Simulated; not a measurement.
# Phonon-limited resistivity of SrSiSn in the AlB2 type, part 3 of 4

Question: is the lattice of SrSiSn in the AlB2 type stable, and if so, what are its coupling constant and resistivity?

DFT PBE, scalar-relativistic, plane waves, PAW; PAW set soft_1.

So far. Step 4 (Tight relaxation): The largest force is now zero by symmetry and the largest stress component 0.0021 GPa, small enough for phonons. Step 5 (Phonons: q 2×2×2, k 4×4×4): Among the solved wavevectors the lowest mode, translations apart, is 27.3 cm⁻¹, so these are real on this k mesh. The relaxed cell has a = 4.625, c = 4.647 Å (conventional setting).

The structure was built from a prototype and need not be the compound's stable phase.

## 6. Electron–phonon run: q 2×2×2, k 4×4×4, scattering 8×8×8

The cheapest meshes give a first estimate and the cost of a run.

input.yaml

```yaml
crystal:
  lattice:
    - [4.6249394822, 0.0, 0.0]
    - [-2.3124697411, 4.0053150826, 0.0]
    - [0.0, 0.0, 4.6465231062]
  atoms:
    - { symbol: Sr, position: [0.0, 0.0, 0.0] }
    - { symbol: Si, position: [0.3333333333, 0.6666666667, 0.5] }
    - { symbol: Sn, position: [0.6666666667, 0.3333333333, 0.5] }
kpoints:
  mp_grid: { grid: [4, 4, 4] }
hamiltonian:
  xc: pbe
  pseudopotentials: { kind: paw, paw: { folder: soft_1 } }
scf:
  occupations: { method: methfessel_paxton, width: 0.2 }
output:
  eigenvalues: true
phonons:
  method: dfpt
  qmesh: [2, 2, 2]
  temperatures: { t_max: 1000, t_step: 50 }
  qpath:
    path:
      - [[0.0, 0.0, 0.0], [0.5, 0.0, 0.0], [0.33333333, 0.33333333, 0.0], [0.0, 0.0, 0.0], [0.0, 0.0, 0.5], [0.5, 0.0, 0.5], [0.33333333, 0.33333333, 0.5], [0.0, 0.0, 0.5]]
      - [[0.5, 0.0, 0.5], [0.5, 0.0, 0.0]]
      - [[0.33333333, 0.33333333, 0.5], [0.33333333, 0.33333333, 0.0]]
    npoints: 10
  electrical_resistivity:
    mesh: [8, 8, 8]
    temperatures: [20.0, 50.0, 77.0, 100.0, 150.0, 200.0, 300.0, 400.0, 600.0, 800.0]
  superconductivity: { mesh: [8, 8, 8], eliashberg_equations: false }
  electron_occupations: "off"
```

The run is started by

```
$ dft run input.yaml --threads 4 --pin off --max-ram 12288MiB --backend cpu --events-out ev --progress --plain --runs-dir out
```

Numbers of over 12 decimals in the logs are rounded to 6 here.

Log:

```text
[...]
Crystal: 3 atoms, lattice volume = 86.074 Å³
Basis set: ecut = 420 eV, 1677 PW (Γ), exchange–correlation on 64×64×64 points (8 copies of the dense FFT grid, shifted against one another)
Bands: 18, of which v1, the nominal top of the filled ones, is band 14 counted from 1 (13 counted from 0)
Symmetry: 12 space group operations
k-points: 12 of 64 (time reversal used)
[...]
SCF iter   1: F=—  HF=-10205.975162 eV  |F-HF|=—  |Δ(HF+E_count)|=         —  Δρ=3.02e-2  dr2=1.63e0  ethr=3.10e-3  ⟨swp⟩=7.3  Hψ=1439  notcnv=0
[...]
SCF iter  12: F=-10205.359321 eV  HF=-10205.359321 eV  |F-HF|=1.82e-12  |Δ(HF+E_count)|=  9.09e-12  S|Δr|=    0.00e0  Δρ=2.60e-8  dr2=7.81e-13  ethr=1.00e-12  ⟨swp⟩=8.2  Hψ=1252  notcnv=0
SCF 1 converged in 12 iterations: F = -10205.359321 eV  dr2 = 7.81e-13
[...]
SCF iter   8: F=-10205.359321 eV  HF=-10205.359321 eV  |F-HF|=3.64e-12  |Δ(HF+E_count)|=  3.64e-12  S|Δr|=    0.00e0  Δρ=5.45e-8  dr2=2.75e-12  ethr=1.00e-12  ⟨swp⟩=2.8  Hψ=491  notcnv=0
SCF 2 converged in 8 iterations: F = -10205.359321 eV  dr2 = 2.75e-12
[...]
SCF iter   1: F=—  HF=-10205.975162 eV  |F-HF|=—  |Δ(HF+E_count)|=         —  Δρ=3.02e-2  dr2=1.63e0  ethr=3.10e-3  ⟨swp⟩=7.3  Hψ=1439  notcnv=0
[...]
SCF iter  12: F=-10205.359321 eV  HF=-10205.359321 eV  |F-HF|=5.46e-12  |Δ(HF+E_count)|=  9.09e-12  S|Δr|=    0.00e0  Δρ=2.57e-8  dr2=7.55e-13  ethr=1.00e-12  ⟨swp⟩=3.0  Hψ=489  notcnv=0
SCF 3 converged in 12 iterations: F = -10205.359321 eV  dr2 = 7.55e-13
[...]
SCF converged after 12 iterations
[...]
Free energy (F): -10205.359321 eV
[...]
Internal energy: -10205.359390 eV  (E = F + TS)
E sigma→0 (E₀):  -10205.359338 eV
Entropy (-TS):   0.000069 eV (0.023 meV/atom)
Fermi energy:    8.080361 eV
[...]
--- Band table (eV; the first three rows and the last of 12) ---
  k-point 0: bands = [... 10 lower, 6.0312, 6.2486, 6.2486, 6.5999, 8.5805, 9.9944, 9.9944, 11.4852]
  k-point 1: bands = [... 10 lower, 5.0224, 6.2231, 6.4445, 6.4445, 9.2802, 9.2802, 10.2906, 11.4500]
  k-point 2: bands = [... 10 lower, 4.0742, 6.4222, 6.6823, 6.6823, 8.8521, 8.8521, 10.6126, 10.6126]
  k-point 11: bands = [... 10 lower, 1.5514, 4.7686, 5.8495, 7.1256, 9.5973, 10.8714, 11.1546, 12.6840]
[...]
ASR residual: 2.034e-5 → 0.000e0 eV/Å²; symmetrization residual: 2.340e-7 eV/Å²
  ASR residual per site (eV/Å²): 2.03e-5 1.05e-5 1.00e-5
  Γ frequencies (cm⁻¹): 0.00 0.00 0.00 27.33 99.69 99.69 133.13 259.38 259.38
--- Phonons (arbitrary-q DFPT): 4 irreducible q on the 2×2×2 mesh ---
[...]
interpolated dispersion: 93 rows × 9 modes
[...]
--- Electrical resistivity: potentials and phonons of a 2×2×2 supercell ---
  scattering by harmonic phonons alone, with no dipole-dipole term; scattering by other electrons, impurities, surfaces and spin disorder is left out, and so is spin–orbit coupling
  the resistivity is that of a variational response, whose dependence on the energy is improved iteratively
  at the Fermi level of each mesh (of a tensor a third of its trace):
           mesh   spin    states/(eV spin)  plasma energy (eV)         λ      λ_tr    ħω_log (meV)
          8×8×8                     0.7455              5.4356    0.8344    0.8204          11.681
          4×4×4                    15.1096              3.0318   14.7322   13.9699          22.918
  resistivity on the deck's mesh, µΩ·cm:
     T (K)       trace/3  mesh converged            xx            yy            zz    lowest order   relaxation time
     20.00     3.2859e-1              no     1.9929e-1     1.9929e-1     5.8719e-1       4.9158e-1         3.4364e-1
     50.00      3.9137e0              no      2.0808e0      2.0808e0      7.5793e0        4.4008e0          3.9830e0
     77.00      8.6108e0              no      4.3656e0      4.3656e0      1.7101e1        9.1662e0          8.7612e0
    100.00      1.2889e1              no      6.4607e0      6.4607e0      2.5744e1        1.3461e1          1.3111e1
    150.00      2.2183e1              no      1.1120e1      1.1120e1      4.4310e1        2.2819e1          2.2566e1
    200.00      3.1194e1              no      1.5723e1      1.5723e1      6.2136e1        3.1972e1          3.1738e1
    300.00      4.8527e1              no      2.4730e1      2.4730e1      9.6121e1        4.9756e1          4.9395e1
    400.00      6.5264e1              no      3.3622e1      3.3622e1      1.2855e2        6.7120e1          6.6451e1
    600.00      9.7605e1              no      5.1414e1      5.1413e1      1.8999e2        1.0124e2          9.9395e1
    800.00      1.2893e2              no      6.9401e1      6.9400e1      2.4800e2        1.3482e2          1.3123e2
  mean free path at 20 K (of a tensor a third of its trace): 761 nm by what each carries, 594 by the Fermi surface alone
  Hall coefficient in a weak field at 20 K (a third of the trace): -3.310e-11 m³/C (how far it moves between the two finest meshes is not known); by each state's relaxation time: -1.022e-10 m³/C; by a constant relaxation time: (none: it, or that of a finer mesh, parts from a neighbouring mesh's by over half of the finer one's)
[...]
the resistivity times a path that all electrons share, by the Fermi surface of the deck's mesh alone (a third of the trace): 2.064e-15 Ω·m²
  not converged in the mesh (λ; λ_tr; the resistivity at 20 K by 102.85 %; the resistivity at 50 K by 245.39 %; the resistivity at 77 K by 325.52 %; the resistivity at 100 K by 345.47 %; the resistivity at 150 K by 296.68 %; the resistivity at 200 K by 261.60 %; the resistivity at 300 K by 202.94 %; the resistivity at 400 K by 170.20 %; the resistivity at 600 K by 128.03 %; the resistivity at 800 K by 108.08 %): betw [...]
  vibrations of 8 cells: unjudged by the run; compare a larger repeat
  the changes of the potential over all sites missed a rigid shift's by 0.00 % (the site terms' by 0.04 %)
  between the force constants' wavevectors the phonons are obtained by Fourier interpolation alone: phonons.electron_occupations is off
--- Superconductivity: potentials and phonons of a 2×2×2 supercell ---
  pairing by harmonic phonons, in the closed forms alone; spin fluctuations are left out, and so is spin–orbit coupling
           mesh         λ    ħω_log (meV)  μ* declared at (meV)
          8×8×8    0.8344          11.681               16.629
          4×4×4   14.7322          22.918               25.299
  λ by the species' shares of the modes' patterns: Sr 0.2278, Si 0.2993, Sn 0.3073
  transition temperature on the deck's mesh (K), isotropic and anisotropic, restricted to the Fermi surface (FSR) and over the full bandwidth (FBW), and the last with the density of states resolved in a narrower window:
        μ*   McMillan   Allen–Dynes      iso. FSR      iso. FBW    aniso. FSR    aniso. FBW  narrow window
      0.08      7.778         8.258             -             -             -             -              -
      0.10      6.906         7.290             -             -             -             -              -
      0.12      6.064         6.370             -             -             -             -              -
      0.13      5.656         5.928             -             -             -             -              -
      0.14      5.257         5.499             -             -             -             -              -
      0.16      4.492         4.682             -             -             -             -              -
      0.20      3.107         3.219             -             -             -             -              -
  not judged without the Eliashberg equations: between neighbouring meshes, the two finest first, λ moves by 1665.71 %
  vibrations of 8 cells: unjudged by the run; compare a larger repeat
[...]
```

Wall time 54 s (4 threads of Arm Neoverse V1, shared host); peak memory 0.79 GiB.

This step gave:

| Property | Result |
| --- | --- |
| resistivity at 300 K | 48.53 μΩ cm, mean of the axes |
| coupling constant λ | 0.8344 |
| density of states at the Fermi level | 0.7455 states/eV a spin and cell |
| log mean phonon energy ħω_log | 11.68 meV |
| transport coupling constant λ_tr | 0.8496, 0.8496, 0.7619 (xx, yy, zz) |
| Drude plasma energy | 6.304, 6.304, 3.026 eV (xx, yy, zz) |
| resistivity times mean free path | 10.96, 10.96, 40 × 10⁻¹⁶ Ω m² (xx, yy, zz) |
| second-moment phonon energy ħω₂ | 16.63 meV |

Solved on the 2×2×2 mesh alone; all other wavevectors are interpolated. The phonon branches at the labelled points (cm⁻¹):

```csv
point,branch 1,branch 2,branch 3,branch 4,branch 5,branch 6,branch 7,branch 8,branch 9
Γ,0,0,0,27,100,100,133,259,259
halfway,31,43,69,78,94,96,133,243,256
M,44,67,78,90,101,121,134,220,252
halfway,51,72,76,86,103,126,132,222,248
K,63,66,79,84,104,131,131,223,242
halfway,36,49,75,85,90,100,132,240,254
Γ,0,0,0,27,100,100,133,259,259
halfway,40,40,43,75,94,94,132,269,269
A,57,65,65,80,80,117,120,278,278
halfway,60,62,84,84,100,126,142,264,264
L,58,60,87,94,114,139,166,248,249
halfway,60,63,88,102,115,134,168,240,253
H,61,65,89,116,117,123,170,235,254
halfway,60,62,85,89,104,127,148,258,263
A,57,65,65,80,80,117,120,278,278
jump to L,58,60,87,94,114,139,166,248,249
halfway,52,59,89,96,102,132,149,234,250
M,44,67,78,90,101,121,134,220,252
jump to H,61,65,89,116,117,123,170,235,254
halfway,64,65,77,105,111,128,152,229,248
K,63,66,79,84,104,131,131,223,242
```

The phonon branches as a text plot (rows in cm⁻¹):

```
    272 |                      ******            ****
    261 |****           *******      **        ***
    249 |  ********  *****             **********    ***********
    237 |    *     **  *                  *****        *   **   *
    226 |     ** ******                                 ***  ****
    214 |       *
    203 |
    191 |
    180 |
    168 |                               ********     **    **
    156 |                              *        *      *     *
    145 |                            **                 **    **
    133 |************************   * ******  *****  **** *   ***
    122 |      ****  **          *****      **   ****    *****
    110 |     *    *   *         *    ***********    ***   ******
     98 |********** *********** *   **  ***    ***   ******   **
     87 |    ***********       *** ***************** ********   *
     75 |   *************         ***             ***     *  ****
     64 |  ** ***  ** ****    *  ********************************
     52 |  * *   **  **  *     ****                    ***
     41 | * *****      ** *  **                           *
     29 |****           ***** *
     17 |**               ****
      6 |*                 **
         Γ     M   K        Γ     A     L   H       A|L   M|H   K
```

The Eliashberg function α²F has structure finer than the step of the table below, so its rows give means over 1 meV, whole bins alone (the curve runs from 0.135 to 34.3 meV). Peaks (meV: height): α²F 7.4: 0.458, 10.6: 0.308, 12.0: 0.333, 16.6: 0.613, 31.1: 0.980; α²F tr 7.4: 0.469, 10.6: 0.346, 12.0: 0.357, 16.6: 0.521, 31.1: 0.903.

The Eliashberg function α²F by phonon energy; means over each step:

```csv
phonon energy (meV),α²F,α²F tr
1,2.1e-4,1.5e-4
2,0.00316,0.00198
3,0.0166,0.0131
4,0.0464,0.0460
5,0.106,0.109
6,0.186,0.191
7,0.334,0.345
8,0.275,0.279
9,0.0974,0.102
10,0.214,0.235
11,0.241,0.258
12,0.296,0.312
13,0.240,0.234
14,0.176,0.162
15,0.118,0.0953
16,0.234,0.197
17,0.378,0.337
18,0.231,0.220
19,0.215,0.198
20,0.209,0.182
21,0.0410,0.0362
22,0,0
23,0,0
24,0,0
25,0,0
26,0,0
27,0.00972,0.00809
28,0.216,0.189
29,0.292,0.274
30,0.333,0.321
31,0.709,0.668
32,0.470,0.481
33,0.168,0.172
```

Resistivity, by row:

```csv
T (K),ρ_xx (μΩ cm),ρ_yy,ρ_zz,"ρ by Ziman's lowest order, mean","ρ by relaxation times, mean",within 2 % of the coarser mesh
20,0.1993,0.1993,0.5872,0.4916,0.3436,no
50,2.081,2.081,7.579,4.401,3.983,no
77,4.366,4.366,17.1,9.166,8.761,no
100,6.461,6.461,25.74,13.46,13.11,no
150,11.12,11.12,44.31,22.82,22.57,no
200,15.72,15.72,62.14,31.97,31.74,no
300,24.73,24.73,96.12,49.76,49.4,no
400,33.62,33.62,128.5,67.12,66.45,no
600,51.41,51.41,190,101.2,99.39,no
800,69.4,69.4,248,134.8,131.2,no
```

Some points of the scattering mesh along the symmetry lines, up to three branches each (those of largest λ), at most 39 rows; the frequencies are those of the scattering step, which can differ from the solved and plainly interpolated ones; single rows converge slowly. Mode couplings:

```csv
q1,q2,q3,branch,ħω (meV),λ_q,half width (meV)
0.375,0.25,0,1,7.12,0.143,0.0169
0.375,0.25,0,3,9.54,0.165,0.0352
0.375,0.25,0,7,16.24,0.214,0.132
0,0,0.25,3,5.28,0.303,0.0198
0,0,0.25,4,9.27,0.177,0.0356
0,0,0.25,7,16.38,0.101,0.0636
0.375,0,0.5,1,7.26,0.0906,0.0112
0.375,0,0.5,7,19.67,0.173,0.156
0.375,0,0.5,8,31.41,0.0938,0.217
0,0,0.5,1,7.03,0.0944,0.0109
0,0,0.5,7,14.82,0.304,0.156
0,0,0.5,8,34.47,0.0747,0.208
0.5,0,0,2,8.27,0.162,0.0259
0.5,0,0,7,16.59,0.125,0.0803
0.5,0,0,8,27.26,0.146,0.254
```

The Eliashberg function α²F has structure finer than the step of the table below, so its rows give means over 2 meV, whole bins alone (the curve runs from 0.135 to 34.3 meV). Peaks (meV: height): α²F 7.4: 0.458, 12.0: 0.333, 16.6: 0.613, 31.1: 0.980; Sr 7.4: 0.147, 10.6: 0.193, 11.7: 0.177, 16.6: 0.197; Si 16.6: 0.347, 31.1: 0.816; Sn 7.4: 0.277, 10.4: 0.112, 16.0: 0.111, 31.1: 0.159.

Table of Eliashberg function α²F by phonon energy; means over each step:

```csv
phonon energy (meV),α²F,Sr,Si,Sn
2,0.00466,0.00160,5.2e-4,0.00256
4,0.0501,0.0152,0.00564,0.0292
6,0.190,0.0509,0.0218,0.117
8,0.261,0.0752,0.0267,0.160
10,0.201,0.0983,0.0290,0.0738
12,0.267,0.147,0.0363,0.0836
14,0.167,0.0743,0.0180,0.0749
16,0.269,0.0846,0.111,0.0734
18,0.240,0.0294,0.204,0.00633
20,0.177,0.00502,0.171,8.6e-4
22,0.00139,2.4e-5,0.00136,0
24,0,0,0,0
26,0,0,0,0
28,0.179,0.00155,0.171,0.00603
30,0.386,0.00165,0.349,0.0352
32,0.502,0.00180,0.419,0.0812
```

λ by element:

```csv
share in the modes' patterns,λ
Sr,0.2278
Si,0.2993
Sn,0.3073
```

Largest shares of lambda; single rows converge slowly. Strongest modes:

```csv
q1,q2,q3,star,branch,ħω (meV),λ_q,half width (meV)
0.125,0.25,0.125,24,1,5.312,0.3327,0.02199
0.125,0.25,0.25,24,1,6.118,0.2196,0.01925
0.125,0.375,0.25,24,7,18.44,0.2145,0.1708
0.125,0.375,0.125,24,7,17,0.2019,0.1366
0.125,0.375,0.375,24,7,19.9,0.2001,0.1855
0.125,0.25,0,12,1,4.942,0.3907,0.02235
0,0.25,0.125,12,1,4.452,0.3033,0.01408
0.125,0.375,0.125,24,2,7.931,0.1489,0.02194
```

300 K. Cumulative share of the conductivity against mean free path:

```csv
mean free path (nm),along x,along z
1.78,0.00564,0.0117
2.00,0.0135,0.0118
2.24,0.0136,0.0143
2.51,0.0193,0.0304
2.82,0.0391,0.0451
3.16,0.0766,0.0976
3.55,0.0927,0.146
3.98,0.183,0.193
4.47,0.344,0.322
5.01,0.495,0.480
5.62,0.694,0.616
6.31,0.940,0.939
7.08,0.999,0.990
```

Resistivity by mesh:

```csv
mesh,T (K),mean rho (μΩ cm)
8x8x8,20,0.3286
8x8x8,300,48.53
8x8x8,800,128.9
4x4x4,20,0.4735
4x4x4,300,84.74
4x4x4,800,163.1
```

No LO-TO term; unit eigenvectors of the mass-weighted matrix. The modes at Γ (shares of kinetic energy by element, %):

```csv
mode,frequency (cm⁻¹),symmetry,Sr %,Si %,Sn %
1,0.0,unnamed,37,12,51
2,0.0,unnamed,37,12,51
3,0.0,unnamed,37,12,51
4,27.3,A2'',3,66,31
5,99.7,E',63,6,31
6,99.7,E',63,6,31
7,133.1,A2'',59,22,19
8,259.4,E',0,82,18
9,259.4,E',0,82,18
```

Displacements in mode 4 (27.3 cm⁻¹), the largest set to 1:
```
Sr1  0.00  0.00  0.13
Si2  0.00  0.00  1.00
Sn3  0.00  0.00 -0.33
```

Displacements in mode 5 (99.7 cm⁻¹), the largest set to 1:
```
Sr1  0.00  1.00  0.00
Si2  0.00 -0.55  0.00
Sn3  0.00 -0.61  0.00
```

The modes has structure finer than the step of the table below, so its rows give means over 10 cm⁻¹, whole bins alone (the curve runs from -10 to 296 cm⁻¹). Peaks (cm⁻¹: height): Si 134.4: 0.0344, 251.8: 0.0804; Sn 59.3: 0.0766, 95.9: 0.0295, 128.6: 0.0303, 251.8: 0.0155; Sr 59.3: 0.0383, 88.2: 0.0974, 132.4: 0.0319.

Phonopy on the run's constants, 15x15x13 mesh, Gaussian sigma 2.2 cm⁻¹. Table of modes by wavenumber; means over each step; values in 1/cm⁻¹/cell:

```csv
wavenumber (cm⁻¹),Si,Sn,Sr
0,1.2e-5,5.1e-5,3.9e-5
10,9.7e-5,4.9e-4,3.4e-4
20,3.9e-4,0.00221,0.00138
30,0.00107,0.00597,0.00331
40,0.00283,0.0158,0.00738
50,0.00534,0.0335,0.0141
60,0.00795,0.0634,0.0295
70,0.00342,0.0181,0.00964
80,0.00503,0.0193,0.0374
90,0.00849,0.0247,0.0814
100,0.00862,0.0264,0.0438
110,0.00437,0.0199,0.0236
120,0.00350,0.0148,0.0119
130,0.0174,0.0247,0.0241
140,0.0228,0.00491,0.00979
150,0.0160,2.0e-4,0.00115
160,0.0146,6.5e-5,3.8e-4
170,0.00459,1.2e-5,8.4e-5
180,8.6e-6,0,0
190,0,0,0
200,0,0,0
210,8.6e-6,0,0
220,0.00699,1.6e-4,7.3e-5
230,0.0213,8.7e-4,1.8e-4
240,0.0275,0.00225,1.2e-4
250,0.0620,0.0113,3.3e-4
260,0.0407,0.00804,1.2e-4
270,0.0132,0.00269,6.5e-6
280,0.00163,3.5e-4,0
290,0,0,0
```

Some states were left unconverged by the eigensolver. By its own test the run is not converged in the mesh. λ = 0.834 and 48.5 μΩ cm at 300 K. The run's own test puts 203 % between its two finest meshes on the component of the resistivity at 300 K that moves most, so it is not converged. By the run's own test λ moves by 1666 % between its two finest scattering meshes.

[end of part 3 of 4]

[Logs are printed without paths, hosts, clocks, repeated set-up lines and the standing remarks that a program may print on its own settings, such as how far it seeks lower states.]

[Hosts, paths, dates, database ids (printed as entryN), source tags and the programs' standing remarks are cut or masked in the printed files.]
